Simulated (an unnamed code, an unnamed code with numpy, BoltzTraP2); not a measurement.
## Sr2TeSe (invented, alpha-NaFeO2 type): deformation potentials from strained cells

Wanted: volume and shear deformation potentials of Sr2TeSe (invented, alpha-NaFeO2 type), with elastic constants from the same runs. The cell was relaxed beforehand at this level; its volume lies 2.0 % under that of the starting entry.

Calculated with the unnamed code; DFT PBE, scalar-relativistic, plane waves, PAW.

Most raw output is cut from this account.

## 1. Set-up

Symmetry: R-3m, No. 166, trigonal system. Conventional cell: a = 4.594 Å, b = 4.594 Å, c = 22.605 Å, α = 90.00°, β = 90.00°, γ = 120.00°. Se has 6 Sr at 3.19 Å nearest. Nearest to Te lie 6 Sr at 3.32 Å. Nearest to Sr lie 3 Se at 3.19 Å and 3 Te at 3.32 Å. Farther neighbours and most contacts between anions are not listed.

## 2. Tight relaxation

The runs that follow take small differences, which need a base closer to rest than an ordinary relaxation gives.

File input.yaml:

```yaml
crystal:
  lattice:
    - [2.2970300085, 1.3261908938, 7.5351103158]
    - [-2.2970300085, 1.3261908938, 7.5351103158]
    - [0.0, -2.6523817875, 7.5351103158]
  atoms:
    - { symbol: Se, position: [1.0, 0.0, 0.0] }
    - { symbol: Te, position: [0.5, 0.5, 0.5] }
    - { symbol: Sr, position: [0.2550048607, 0.2550048607, 0.2550048607] }
    - { symbol: Sr, position: [0.7449951393, 0.7449951393, 0.7449951393] }
kpoints:
  mp_grid: { grid: [9, 9, 9] }
hamiltonian:
  xc: pbe
scf:
  occupations: { method: fixed }
output:
  forces: true
  stress: true
  eigenvalues: true
relax:
  adjacent_minimum: "off"
  f_tol: 0.001
  max_steps: 60
  cell: { stress_tol: 0.01 }
```

On the command line:

```
$ dft run input.yaml --threads 2 --pin off --max-ram 5120MiB --backend cpu --events-out ev --progress --plain --runs-dir out
```

It took 6.9 s on 2 threads of AMD EPYC 9R45, shared host; peak memory 0.66 GiB.

Little changed from the start: no atom moved by 0.005 Å and no cell edge by 0.1 %.

This step gave:

```yaml
free_energy: -19545.0632 eV
pressure: -0.002988 GPa
energy_per_atom: -4886.2658 eV
volume_per_atom: 34.43 Å³
vbm_k: 0, 0, 0
cbm_k: 0.1111, -0.4444, -0.4444
gap_on_the_ground_state_mesh: 1.858 eV
direct_gap_on_the_ground_state_mesh: 2.473 eV
```

## 3. Curvature at the band edges

The curvature is taken from levels at small steps around each extremum, in 13 directions and at two step lengths.

input.yaml, the sections that differ from step 2:

```yaml
scf:
  occupations: { method: gaussian, width: 0.01 }
  n_extra_bands: 10
output:
  eigenvalues: true
  eigenstates:
    kpoints:
      - [0.0, -0.5, -0.5]
      - [0.002924669, -0.502924669, -0.5]
      - [0.001688559, -0.498311441, -0.503377117]
      - [0.009594, -0.490406, -0.490406]
      - [0.003262045, -0.500874062, -0.502387983]
      - [0.000874062, -0.503262045, -0.497612017]
      - [0.008852036, -0.495284071, -0.493216017]
      - [-0.004715929, -0.508852036, -0.506783983]
      [... 151 more points cut here ...]
checkpoint:
  read: start.run
  write: ck
  compress: false
  write_wavefunctions: false
  write_every: 100000
# crystal, kpoints, hamiltonian: as in step 2
# relax: removed
```

Elapsed: 6.8 s, on 2 threads; peak memory 0.7 GiB.

Numbers from this step:

- gap: 1.825 eV
- least direct gap at the extrema: 2.450 eV

Principal masses from central differences at 0.008 and 0.03 1/Å; none where several bands meet, where no mass tensor could be fitted or where the gap at the point is too small for a parabola. Band extrema:

| band | point | k1 | k2 | k3 | valleys in the zone | degeneracy | E - E_VBM (eV) | direct gap there (eV) | m1 (m_e) | m2 (m_e) | m3 (m_e) | DOS mass of one valley (m_e) | conductivity mass (m_e) | non-parabolicity (1/eV) |
| --- | --- | --- | --- | --- | --- | --- | --- | --- | --- | --- | --- | --- | --- | --- |
| conduction | F | 0 | -0.5 | -0.5 | 3 | 1 | 1.825 | 2.45 | 0.273 | 0.283 | 1.3 | 0.465 | 0.376 | - |
| conduction | Γ | 0 | 0 | 0 | 1 | 1 | 2.501 | 2.501 | 0.193 | 0.22 | 0.22 | 0.211 | 0.21 | - |
| valence | Γ | 0 | 0 | 0 | 1 | 2 | 0 | 2.501 | - | - | - | - | - | - |

The refined gap is 1.825 eV, 34 meV under the value on the ground-state mesh, which misses an extremum. Spin–orbit coupling is left out, and with these heavy atoms it can move the edges and change the masses.

## 4. Strained cell: uniform, +0.5 %

Uniform scaling of the cell gives the volume potentials and the stiffness against it.

The cell differs from the one that the last finished run ended in (a 7.988 → 8.028 Å, b 7.988 → 8.028 Å, c 7.988 → 8.028 Å).

File input.yaml:

```yaml
crystal:
  lattice:
    - [2.3085151586, 1.3328218482, 7.5727858674]
    - [-2.3085151586, 1.3328218482, 7.5727858674]
    - [0.0, -2.6656436964, 7.5727858674]
  atoms:
    - { symbol: Se, position: [1.0, 0.0, 0.0] }
    - { symbol: Te, position: [0.5, 0.5, 0.5] }
    - { symbol: Sr, position: [0.2550048607, 0.2550048607, 0.2550048607] }
    - { symbol: Sr, position: [0.7449951393, 0.7449951393, 0.7449951393] }
kpoints:
  mp_grid: { grid: [6, 6, 6] }
hamiltonian:
  xc: pbe
scf:
  occupations: { method: gaussian, width: 0.01 }
  n_extra_bands: 8
output:
  forces: true
  stress: true
  eigenvalues: true
  eigenstates:
    kpoints:
      - [0.0, 0.5, 0.5]
      - [0.5, 0.0, 0.5]
      - [0.5, 0.5, 0.0]
      - [0.0, 0.0, 0.0]
      - [0.0, 0.0, 0.0]
  write_potential: true
  volumetric_format: npy
relax:
  adjacent_minimum: "off"
  f_tol: 0.002
  max_steps: 30
```

It took 4.3 s on 2 threads; peak memory 0.55 GiB.

No atom moved by 0.005 Å in the relaxation.

From the run's Fermi level; bands 1 to 26 are filled. Levels at the listed points:

| k1 | k2 | k3 | band 24 (eV) | band 25 (eV) | band 26 (eV) | band 27 (eV) | band 28 (eV) | band 29 (eV) |
| --- | --- | --- | --- | --- | --- | --- | --- | --- |
| 0 | 0.5 | 0.5 | -2.145 | -1.734 | -1.544 | 0.93 | 2.997 | 3.392 |
| 0.5 | 0 | 0.5 | -2.145 | -1.734 | -1.544 | 0.93 | 2.997 | 3.392 |
| 0.5 | 0.5 | 0 | -2.145 | -1.734 | -1.544 | 0.93 | 2.997 | 3.392 |
| 0 | 0 | 0 | -1.128 | -0.93 | -0.93 | 1.515 | 2.552 | 2.56 |
| 0 | 0 | 0 | -1.128 | -0.93 | -0.93 | 1.515 | 2.552 | 2.56 |

The pressure is -0.53 GPa.

## 5. Strained cell: uniform, -0.5 %

The opposite sign, so that central differences cancel the even orders.

The cell differs from the one that the last finished run ended in (a 8.028 → 7.948 Å, b 8.028 → 7.948 Å, c 8.028 → 7.948 Å).

input.yaml: that of step 4 with these lines changed.

```diff
@@ -2,5 +2,5 @@
   lattice:
-    - [2.3085151586, 1.3328218482, 7.5727858674]
-    - [-2.3085151586, 1.3328218482, 7.5727858674]
-    - [0.0, -2.6656436964, 7.5727858674]
+    - [2.2855448585, 1.3195599393, 7.4974347642]
+    - [-2.2855448585, 1.3195599393, 7.4974347642]
+    - [0.0, -2.6391198786, 7.4974347642]
   atoms:
```

The job ended after 4.2 s (2 threads; peak memory 0.55 GiB).

No atom moved by 0.005 Å in the relaxation.

From the run's Fermi level; bands 1 to 26 are filled. Levels at the listed points:

| k1 | k2 | k3 | band 24 (eV) | band 25 (eV) | band 26 (eV) | band 27 (eV) | band 28 (eV) | band 29 (eV) |
| --- | --- | --- | --- | --- | --- | --- | --- | --- |
| 0 | 0.5 | 0.5 | -2.173 | -1.72 | -1.529 | 0.8937 | 3.086 | 3.53 |
| 0.5 | 0 | 0.5 | -2.173 | -1.72 | -1.529 | 0.8937 | 3.086 | 3.53 |
| 0.5 | 0.5 | 0 | -2.173 | -1.72 | -1.529 | 0.8937 | 3.086 | 3.53 |
| 0 | 0 | 0 | -1.1 | -0.8937 | -0.8937 | 1.663 | 2.571 | 2.574 |
| 0 | 0 | 0 | -1.1 | -0.8937 | -0.8937 | 1.663 | 2.571 | 2.574 |

The pressure is 0.56 GPa.

## 6. Strained cell: along x, +0.5 %

A stretch along x gives the potentials and stresses for that axis.

The cell differs from the one that the last finished run ended in (a 7.948 → 7.992 Å, b 7.948 → 7.992 Å, c 7.948 → 7.988 Å).

input.yaml: that of step 5 with these lines changed.

```diff
@@ -2,5 +2,5 @@
   lattice:
-    - [2.2855448585, 1.3195599393, 7.4974347642]
-    - [-2.2855448585, 1.3195599393, 7.4974347642]
-    - [0.0, -2.6391198786, 7.4974347642]
+    - [2.3085151586, 1.3261908938, 7.5351103158]
+    - [-2.3085151586, 1.3261908938, 7.5351103158]
+    - [0.0, -2.6523817875, 7.5351103158]
   atoms:
```

Run time: 7.6 s. Hardware: 2 threads; peak memory 0.64 GiB.

Hardly anything moved in the relaxation; the energy changed by under 0.2 meV an atom.

From the run's Fermi level; bands 1 to 26 are filled. Levels at the listed points:

| k1 | k2 | k3 | band 24 (eV) | band 25 (eV) | band 26 (eV) | band 27 (eV) | band 28 (eV) | band 29 (eV) |
| --- | --- | --- | --- | --- | --- | --- | --- | --- |
| 0 | 0.5 | 0.5 | -2.145 | -1.729 | -1.538 | 0.9172 | 3.03 | 3.438 |
| 0.5 | 0 | 0.5 | -2.145 | -1.729 | -1.538 | 0.9172 | 3.03 | 3.438 |
| 0.5 | 0.5 | 0 | -2.155 | -1.722 | -1.564 | 0.9156 | 3.022 | 3.431 |
| 0 | 0 | 0 | -1.113 | -0.9345 | -0.9156 | 1.563 | 2.539 | 2.566 |
| 0 | 0 | 0 | -1.113 | -0.9345 | -0.9156 | 1.563 | 2.539 | 2.566 |

## 7. Strained cell: along x, -0.5 %

The cell differs from the one that the last finished run ended in (γ 33.6 → 33.3°; other edges change by under 0.2 %).

input.yaml: that of step 6 with these lines changed.

```diff
@@ -2,4 +2,4 @@
   lattice:
-    - [2.3085151586, 1.3261908938, 7.5351103158]
-    - [-2.3085151586, 1.3261908938, 7.5351103158]
+    - [2.2855448585, 1.3261908938, 7.5351103158]
+    - [-2.2855448585, 1.3261908938, 7.5351103158]
     - [0.0, -2.6523817875, 7.5351103158]
```

Wall time 7.8 s (2 threads); peak memory 0.64 GiB.

Hardly anything moved in the relaxation; the energy changed by under 0.2 meV an atom.

From the run's Fermi level; bands 1 to 26 are filled. Levels at the listed points:

| k1 | k2 | k3 | band 24 (eV) | band 25 (eV) | band 26 (eV) | band 27 (eV) | band 28 (eV) | band 29 (eV) |
| --- | --- | --- | --- | --- | --- | --- | --- | --- |
| 0 | 0.5 | 0.5 | -2.182 | -1.735 | -1.545 | 0.8983 | 3.044 | 3.473 |
| 0.5 | 0 | 0.5 | -2.182 | -1.735 | -1.545 | 0.8983 | 3.044 | 3.473 |
| 0.5 | 0.5 | 0 | -2.172 | -1.742 | -1.518 | 0.8997 | 3.052 | 3.481 |
| 0 | 0 | 0 | -1.125 | -0.9178 | -0.8983 | 1.604 | 2.546 | 2.553 |
| 0 | 0 | 0 | -1.125 | -0.9178 | -0.8983 | 1.604 | 2.546 | 2.553 |

## 8. Strained cell: along z, +0.5 %

A stretch along z gives the potentials and stresses for that axis.

The cell differs from the one that the last finished run ended in (a 7.985 → 8.024 Å, b 7.985 → 8.024 Å, c 7.988 → 8.024 Å).

input.yaml: that of step 7 with these lines changed.

```diff
@@ -2,5 +2,5 @@
   lattice:
-    - [2.2855448585, 1.3261908938, 7.5351103158]
-    - [-2.2855448585, 1.3261908938, 7.5351103158]
-    - [0.0, -2.6523817875, 7.5351103158]
+    - [2.2970300085, 1.3261908938, 7.5727858674]
+    - [-2.2970300085, 1.3261908938, 7.5727858674]
+    - [0.0, -2.6523817875, 7.5727858674]
   atoms:
```

Elapsed: 3.9 s, on 2 threads; peak memory 0.55 GiB; 7.5 s of CPU time.

From the run's Fermi level; bands 1 to 26 are filled. Levels at the listed points:

| k1 | k2 | k3 | band 24 (eV) | band 25 (eV) | band 26 (eV) | band 27 (eV) | band 28 (eV) | band 29 (eV) |
| --- | --- | --- | --- | --- | --- | --- | --- | --- |
| 0 | 0.5 | 0.5 | -2.175 | -1.744 | -1.533 | 0.9127 | 3.017 | 3.432 |
| 0.5 | 0 | 0.5 | -2.175 | -1.744 | -1.533 | 0.9127 | 3.017 | 3.432 |
| 0.5 | 0.5 | 0 | -2.175 | -1.744 | -1.533 | 0.9127 | 3.017 | 3.432 |
| 0 | 0 | 0 | -1.139 | -0.9126 | -0.9126 | 1.554 | 2.535 | 2.572 |
| 0 | 0 | 0 | -1.139 | -0.9126 | -0.9126 | 1.554 | 2.535 | 2.572 |

## 9. Strained cell: along z, -0.5 %

The cell differs from the one that the last finished run ended in (a 8.024 → 7.953 Å, b 8.024 → 7.953 Å, c 8.024 → 7.953 Å, α 33.3 → 33.6°, β 33.3 → 33.6°, γ 33.3 → 33.6°).

input.yaml: that of step 8 with these lines changed.

```diff
@@ -2,5 +2,5 @@
   lattice:
-    - [2.2970300085, 1.3261908938, 7.5727858674]
-    - [-2.2970300085, 1.3261908938, 7.5727858674]
-    - [0.0, -2.6523817875, 7.5727858674]
+    - [2.2970300085, 1.3261908938, 7.4974347642]
+    - [-2.2970300085, 1.3261908938, 7.4974347642]
+    - [0.0, -2.6523817875, 7.4974347642]
   atoms:
```

The job ended after 3.9 s (2 threads; peak memory 0.55 GiB; 7.5 s of CPU time).

From the run's Fermi level; bands 1 to 26 are filled. Levels at the listed points:

| k1 | k2 | k3 | band 24 (eV) | band 25 (eV) | band 26 (eV) | band 27 (eV) | band 28 (eV) | band 29 (eV) |
| --- | --- | --- | --- | --- | --- | --- | --- | --- |
| 0 | 0.5 | 0.5 | -2.143 | -1.71 | -1.541 | 0.9116 | 3.066 | 3.488 |
| 0.5 | 0 | 0.5 | -2.143 | -1.71 | -1.541 | 0.9116 | 3.066 | 3.488 |
| 0.5 | 0.5 | 0 | -2.143 | -1.71 | -1.541 | 0.9116 | 3.066 | 3.488 |
| 0 | 0 | 0 | -1.089 | -0.9115 | -0.9115 | 1.621 | 2.562 | 2.562 |
| 0 | 0 | 0 | -1.089 | -0.9115 | -0.9115 | 1.621 | 2.562 | 2.562 |

## 10. Deformation potentials

Levels of different cells share no zero. Differences between bands need none; single edges are taken against a deep semicore band.

This step: DFT PBE, scalar-relativistic, plane waves, PAW (unnamed code with numpy post-processing).

Numbers from this step:

```yaml
modulus_for_uniform_scaling_voigt: 36.3 GPa
conduction_volume_potential: 1.305 eV, from the deepest semicore band
valence_volume_potential: -1.116 eV, from the deepest semicore band
longitudinal_constants: 65.1, 65.1, 60.2 GPa, along x, y and z of the run's Cartesian frame, ions relaxed
effective_acoustic_potentials: 1.42, 2.37 eV, electrons and holes, as the scattering model takes them: the volume part, with a shear part where a uniaxial potential or b and d were obtained; below cubic symmetry the r.m.s. over the strain directions that were run, each counted once
bulk_modulus: 36.3 GPa
volume_deformation_potential_of_the_gap: 2.422 eV, dE_gap/dlnV
pressure_coefficient_of_the_gap: -66.9 meV/GPa
```

Central differences at +-0.005; hydro per unit volume strain; mean over a degenerate set; potential at the nuclei: smooth potential under a Gaussian of 0.2 Å, mean over atoms; neither reference gives absolute potentials. Deformation, by row:

| strain | band | point | kx (Å⁻¹) | ky (Å⁻¹) | kz (Å⁻¹) | dE/d(strain), from the electrostatic potential at the nuclei (eV) | the same from the deepest semicore band (eV) | lowest branch less the mean (eV) | highest branch less the mean (eV) |
| --- | --- | --- | --- | --- | --- | --- | --- | --- | --- |
| hydro | conduction | F | 0.684 | 0.395 | -0.278 | - | 1.305 | - | - |
| hydro | conduction | Γ | 0 | 0 | 0 | - | -4.859 | - | - |
| hydro | valence | Γ | 0 | 0 | 0 | - | -1.116 | 0 | 0 |
| xx | conduction | F | 0.684 | 0.395 | -0.278 | - | 1.237 | - | - |
| xx | conduction | F | 0 | -0.79 | -0.278 | - | 0.931 | - | - |
| xx | conduction | Γ | 0 | 0 | 0 | - | -4.736 | - | - |
| xx | valence | Γ | 0 | 0 | 0 | - | -2.348 | -1.922 | 1.922 |
| zz | conduction | F | 0.684 | 0.395 | -0.278 | - | 1.645 | - | - |
| zz | conduction | Γ | 0 | 0 | 0 | - | -5.129 | - | - |
| zz | valence | Γ | 0 | 0 | 0 | - | 1.425 | 0 | 0 |

One per cent more volume, by uniform scaling, moves the gap of 1.82 eV by +24 meV.

## 11. What came out

```yaml
modulus_for_uniform_scaling_voigt: 36.3 GPa
conduction_volume_potential: 1.305 eV, from the deepest semicore band
valence_volume_potential: -1.116 eV, from the deepest semicore band
longitudinal_constants: 65.1, 65.1, 60.2 GPa, along x, y and z of the run's Cartesian frame, ions relaxed
effective_acoustic_potentials: 1.42, 2.37 eV, electrons and holes, as the scattering model takes them: the volume part, with a shear part where a uniaxial potential or b and d were obtained; below cubic symmetry the r.m.s. over the strain directions that were run, each counted once
bulk_modulus: 36.3 GPa
volume_deformation_potential_of_the_gap: 2.422 eV, dE_gap/dlnV
pressure_coefficient_of_the_gap: -66.9 meV/GPa
```

What this shows: The gap changes by 2.42 eV per unit of uniform volume strain, and by -67 meV per GPa of hydrostatic pressure. Uniform shrinking of the cell narrows the gap. Differences between bands need no reference. Shifts of a single edge depend on the reference, and the one used here is not absolute. Spin–orbit coupling is left out, which can shift and split bands of the heavier elements. The structure was built on a prototype and is not known to exist; its stability against other structures was not tested.

[Launcher and loader lines and one remark on files are left out of these logs.]

[Logs are printed without paths, hosts, clocks, repeated set-up lines and the standing remarks that a program may print on its own settings, such as how far it seeks lower states.]

[Hosts, paths, dates, database ids (printed as entryN), source tags and the programs' standing remarks are cut or masked in the printed files.]
